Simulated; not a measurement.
## AlN (6H polytype, cell built by hand): band edges, effective masses and transport

Wanted: the gap, valleys, effective masses and constant-relaxation-time transport of AlN (6H polytype, cell built by hand).

Method: DFT r2SCAN, scalar-relativistic, plane waves, PAW; PAW set soft_1.

### 1. The structure

It takes space group P6_3mc (No. 186, hexagonal). Conventional cell: a = 3.112 Å, b = 3.112 Å, c = 15.246 Å, α = 90.00°, β = 90.00°, γ = 120.00°. Al has 4 N at 1.91 Å nearest. Nearest to Al lie 4 N at 1.91 Å. N has 4 Al at 1.91 Å nearest. Nearest to N lie 4 Al at 1.91 Å. Nearest to N lie 4 Al at 1.91 Å. Farther neighbours and most contacts between anions are not listed.

Coordinates:

```xyz
12
Lattice="3.1120 0.0000 0.0000 -1.5560 2.6951 0.0000 0.0000 0.0000 15.2456" Properties=species:S:1:pos:R:3 pbc="T T T"
Al    0.0000    0.0000    0.0000
Al    0.0000    1.7967    2.5409
Al    1.5560    0.8984    5.0819
Al    0.0000    0.0000    7.6228
Al    1.5560    0.8984   10.1638
Al    0.0000    1.7967   12.7047
N     0.0000    0.0000    1.9057
N     0.0000    1.7967    4.4466
N     1.5560    0.8984    6.9876
N     0.0000    0.0000    9.5285
N     1.5560    0.8984   12.0695
N     0.0000    1.7967   14.6104
```

### 2. A first look on a coarse mesh

A coarse mesh with broad smearing shows cheaply whether there is a gap and how far the cell is from rest. The later settings follow from it.

Contents of input.yaml:

```yaml
crystal:
  lattice:
    - [3.112, 0.0, 0.0]
    - [-1.556, 2.695071, 0.0]
    - [0.0, 0.0, 15.245624]
  atoms:
    - { symbol: Al, position: [0.0, 0.0, 0.0] }
    - { symbol: Al, position: [0.333333, 0.666667, 0.166667] }
    - { symbol: Al, position: [0.666667, 0.333333, 0.333333] }
    - { symbol: Al, position: [0.0, 0.0, 0.5] }
    - { symbol: Al, position: [0.666667, 0.333333, 0.666667] }
    - { symbol: Al, position: [0.333333, 0.666667, 0.833333] }
    - { symbol: "N", position: [0.0, 0.0, 0.125] }
    - { symbol: "N", position: [0.333333, 0.666667, 0.291667] }
    - { symbol: "N", position: [0.666667, 0.333333, 0.458333] }
    - { symbol: "N", position: [0.0, 0.0, 0.625] }
    - { symbol: "N", position: [0.666667, 0.333333, 0.791667] }
    - { symbol: "N", position: [0.333333, 0.666667, 0.958333] }
kpoints:
  mp_grid: { grid: [6, 6, 2] }
hamiltonian:
  xc: r2scan
  pseudopotentials: { kind: paw, paw: { folder: soft_1 } }
scf:
  occupations: { method: gaussian, width: 0.1 }
output:
  forces: true
  stress: true
  eigenvalues: true
basis:
  ecutwfc: 600.0
```

On the command line:

```
$ dft run input.yaml --threads 4 --pin off --max-ram 10240MiB --backend cpu --events-out ev --progress --plain --runs-dir out
```

Numbers of over 12 decimals in the logs are rounded to 6 here.

Output:

```text
Warning: the atoms were moved onto the symmetric positions of the space group found under crystal.symmetry.tolerance 1.0e-5 (fractional; no operation is sought that the atoms, as they stand in a round, miss by more than twice it, and no atom is moved by as much as it), and the run uses the moved positions. Before a round's move an operation carried an atom to 3.11e-6 Å from where it should land, the largest such dist [...]
Engine: dft, aarch64-unknown-linux-gnu
Pseudopotentials: kind: paw
Pseudopotential: Al, paw, valence charge 3, recommended cutoff 500 eV (meta_gga), soft_1/Al.paw
Pseudopotential: N, paw, valence charge 5, recommended cutoff 500 eV (meta_gga), soft_1/N.paw
Functional definition: r2SCAN
  parameter k0 = 0.174
  parameter k1 = 0.065
  parameter a1 = 4.9479
  exchange = r2scan_x(k0 = k0, k1 = k1, a1 = a1)
  correlation = r2scan_c
Crystal: 12 atoms, lattice volume = 127.866 Å³
Basis set: ecut = 600 eV, 4261 PW (Γ), exchange–correlation on 100×100×500 points (64 copies of the dense FFT grid, shifted against one another)
Bands: 36, of which v1, the nominal top of the filled ones, is band 24 counted from 1 (23 counted from 0)
Symmetry: 12 space group operations
Space group: P63mc (ITA 186), of the structure as read, at distance tolerance 5.0e-5 Å
k-points: 14 of 72
Non-local potential: Al, projectors of the file, l = 0: 2, l = 1: 2, l = 2: 1
Non-local potential: N, projectors of the file, l = 0: 2, l = 1: 2, l = 2: 1
PAW form: soft (Blöchl's): semilocal exchange-correlation on the pseudo side does not see the compensation charge
PAW frozen core: Al, regenerated for the run's functional (the file was generated under x = pbe(κ = 0.804, μ = 0.219515), c = pbe(β = 0.066725))
PAW frozen core: N, regenerated for the run's functional (the file was generated under x = pbe(κ = 0.804, μ = 0.219515), c = pbe(β = 0.066725))
PAW one-centre angular grid: Al, 302 points (default); XC on 160 Gauss nodes
PAW one-centre angular grid: N, 302 points (default); XC on 160 Gauss nodes
Initial density: superposition of atomic densities (chi_scale 0.1, normalization cell, long waves kept (reshape's long-wave potential 0.00 eV rms))
Initial wavefunctions: pseudopotential atomic-orbital guess
Functional: x = r2scan, c = r2scan; τ floored in thin density (d = 2e-4 eV/Å³)
SCF iter   1: F=—  HF=-5576.638399 eV  |F-HF|=—  |Δ(HF+E_count)|=         —  Δρ=1.31e-1  dr2=2.74e1  dr2_τ=3.11e0  ethr=3.10e-3  ⟨swp⟩=7.5  Hψ=2557  notcnv=0  defer=7
preconditioner: auto → none  [insulator: Δε(μ)=5.478 eV  Ē_g=15.069 eV  σ=0.100 eV  W_gap=1.00  n_scr=10 (ndim 8)  ℏωp=22.8 eV  f_vac=0.000  D(μ)=0.00/eV (n_scr^D=0)  ε∞_Penn≈3.3]
SCF iter   2: F=—  HF=-5570.869829 eV  |F-HF|=—  |Δ(HF+E_count)|=    5.77e0  Δρ=6.51e-2  dr2=2.75e0  dr2_τ=1.22e0  ethr=3.10e-3  ⟨swp⟩=3.3  Hψ=1296  notcnv=0  defer=87
SCF iter   3: F=—  HF=-5570.655136 eV  |F-HF|=—  |Δ(HF+E_count)|=   2.15e-1  Δρ=2.37e-2  dr2=3.87e-1  dr2_τ=2.15e-2  ethr=3.10e-3  ⟨swp⟩=2.1  Hψ=898  notcnv=0  defer=42
automatic band count: iteration 3 solves 32 bands in place of 36: the levels show a gap, and the empty bands left out lie too high to hold charge; the band table lists the bands solved (type scf.n_extra_bands for more)
SCF iter   4: F=—  HF=-5570.680626 eV  |F-HF|=—  |Δ(HF+E_count)|=   2.55e-2  Δρ=1.66e-3  dr2=3.90e-3  dr2_τ=1.62e-4  ethr=8.06e-4  ⟨swp⟩=3.0  Hψ=794  notcnv=0  defer=14
automatic band count: iteration 4 solves 30 bands in place of 32: the levels show a gap, and the empty bands left out lie too high to hold charge; the band table lists the bands solved (type scf.n_extra_bands for more)
SCF iter   5: F=—  HF=-5570.680054 eV  |F-HF|=—  |Δ(HF+E_count)|=   5.72e-4  Δρ=6.52e-4  dr2=6.92e-4  dr2_τ=1.30e-5  ethr=8.12e-6  ⟨swp⟩=2.1  Hψ=650  notcnv=0  defer=14
SCF iter   6: F=—  HF=-5570.679875 eV  |F-HF|=—  |Δ(HF+E_count)|=   1.79e-4  Δρ=2.20e-4  dr2=6.06e-5  dr2_τ=4.03e-6  ethr=1.44e-6  ⟨swp⟩=2.0  Hψ=628  notcnv=0  defer=14
SCF iter   7: F=—  HF=-5570.679844 eV  |F-HF|=—  |Δ(HF+E_count)|=   3.11e-5  Δρ=1.10e-4  dr2=1.58e-5  dr2_τ=2.25e-6  ethr=1.26e-7  ⟨swp⟩=2.0  Hψ=676  notcnv=0  defer=14
SCF iter   8: F=—  HF=-5570.679840 eV  |F-HF|=—  |Δ(HF+E_count)|=   3.77e-6  Δρ=1.25e-5  dr2=1.12e-7  dr2_τ=1.01e-8  ethr=3.30e-8  ⟨swp⟩=2.0  Hψ=659  notcnv=0  defer=14
SCF iter   9: F=-5570.679840 eV  HF=-5570.679840 eV  |F-HF|=4.34e-9  |Δ(HF+E_count)|=   7.78e-8  Δρ=3.18e-6  dr2=1.33e-8  dr2_τ=3.38e-10  ethr=2.08e-10  ⟨swp⟩=9.1  Hψ=1854  notcnv=0
SCF 1 converged in 9 iterations: F = -5570.679840 eV  dr2 = 1.33e-8
  greatest PAW one-centre occupation: 0.796 electrons in one spin orbital (limit 2), on the N atom at site 8 (counted from 0), in its partial waves of l = 0
SCF converged after 9 iterations
Free energy (F): -5570.679840 eV
Harris-Foulkes:  -5570.679840 eV  (|F-HF|=4.34e-9)
Internal energy: -5570.679840 eV  (E = F + TS)
E sigma→0 (E₀):  -5570.679840 eV
Fermi energy:    8.700780 eV
--- Per-component energies (eV) ---
  E_band       = 59.432119
  E_kinetic    = 940.648907
  E_local      = -1273.804956  (includes V_loc(G=0)·N_el)
  E_nonlocal   = 260.341497
  E_hartree    = 472.935777
  E_xc         = -575.910813
  E_vxc        = -704.831417  (∫ρ·V_xc dr)
  E_paw        = -3628.869790  (= ΣΔE_a)
  E_vpaw       = -146.480645  (= ΣTr[D̂ρ^β])
  E_aug_tail   = 0.000097  (compensation charges beyond the density's cutoff)
  E_vtau       = 37.690095  (kinetic-family band-sum trace: ∫τ·v_τ [+ j·A + Jᵃ·Aᵃ] dr)
  E_ewald      = -1765.482520
  E_core_change = -0.538037  (= ΣΔE_core)
  E_smearing   = -0.000000  (= −TS)
  E_closure    = 0.000000  (closes the sum)
  Σ components = -5570.679840   (vs F -5570.679840, Δ=0.00e0)
--- Forces (eV/Å), atoms counted from 1 ---
  atom   1  Al    -0.00000000    -0.00000000     0.07957513
  atom   2  Al    -0.00000000     0.00000000    -0.23864253
  atom   3  Al     0.00000000     0.00000000    -0.06677210
  atom   4  Al    -0.00000000     0.00000000     0.07957513
  atom   5  Al    -0.00000000    -0.00000000    -0.23864253
  atom   6  Al     0.00000000    -0.00000000    -0.06677210
  atom   7  N      0.00000000     0.00000000     0.08029223
  atom   8  N     -0.00000000    -0.00000000     0.07117956
  atom   9  N     -0.00000000    -0.00000000     0.07436404
  atom  10  N      0.00000000    -0.00000000     0.08029223
  atom  11  N     -0.00000000     0.00000000     0.07117956
  atom  12  N     -0.00000000     0.00000000     0.07436404
  max |Σ_I F_I| component: 7.35e-6 eV/Å
--- Stress (GPa, compression-positive) ---
       -4.091206       0.000000       0.000000
       -0.000000      -4.091206       0.000000
        0.000000       0.000000      -5.240744
  P = ⅓ Tr σ = -4.4744 GPa (-44.744 kbar)
--- Band table (eV; the first three rows and the last of 14) ---
  k-point 0: bands = [... 20 lower, 6.3873, 6.4767, 6.4922, 6.4922, 11.1598, 12.5581, 12.7094, 13.9713, ... 2 higher]
  k-point 1: bands = [... 20 lower, 6.4560, 6.4560, 6.4560, 6.4560, 11.6513, 11.6513, 13.5262, 13.5262, ... 2 higher]
  k-point 2: bands = [... 20 lower, 6.1353, 6.2090, 6.3553, 6.4105, 12.5042, 13.2268, 13.3414, 14.2446, ... 2 higher]
  k-point 13: bands = [... 20 lower, 5.1608, 5.1608, 5.3976, 5.3976, 12.9061, 12.9061, 13.3433, 13.3433, ... 2 higher]
```

Run time: 4.7 s. Hardware: 4 threads of Arm Neoverse V2, shared host; peak memory 0.66 GiB.

A gap read on the k-mesh alone can miss the band edges.

This step gave:

- free energy: -5570.6798 eV
- pressure: -4.474 GPa
- energy per atom: -464.2233 eV
- volume per atom: 10.66 Å³/atom
- VBM k: 0, 0, 0
- CBM k: 0, -0.5, 0
- gap on the ground-state mesh: 4.418 eV
- direct gap on the ground-state mesh: 4.668 eV

Force by atom:

```tsv
atom	x (eV/Å)	y (eV/Å)	z (eV/Å)	size
Al1	0.000	0.000	0.080	0.080
Al2	0.000	0.000	-0.239	0.239
Al3	0.000	0.000	-0.067	0.067
Al4	0.000	0.000	0.080	0.080
Al5	0.000	0.000	-0.239	0.239
Al6	0.000	0.000	-0.067	0.067
N7	0.000	0.000	0.080	0.080
N8	0.000	0.000	0.071	0.071
N9	0.000	0.000	0.074	0.074
N10	0.000	0.000	0.080	0.080
N11	0.000	0.000	0.071	0.071
N12	0.000	0.000	0.074	0.074
```

The cell starts stretched (-4.5 GPa), and the mesh shows a gap of 4.42 eV.

(Part 1 of 3 ends here.)

[Launcher and loader lines and one remark on files are left out of these logs.]

[Logs are printed without paths, hosts, clocks, repeated set-up lines and the standing remarks that a program may print on its own settings, such as how far it seeks lower states.]

[Hosts, paths, dates, database ids (printed as entryN), source tags and the programs' standing remarks are cut or masked in the printed files.]
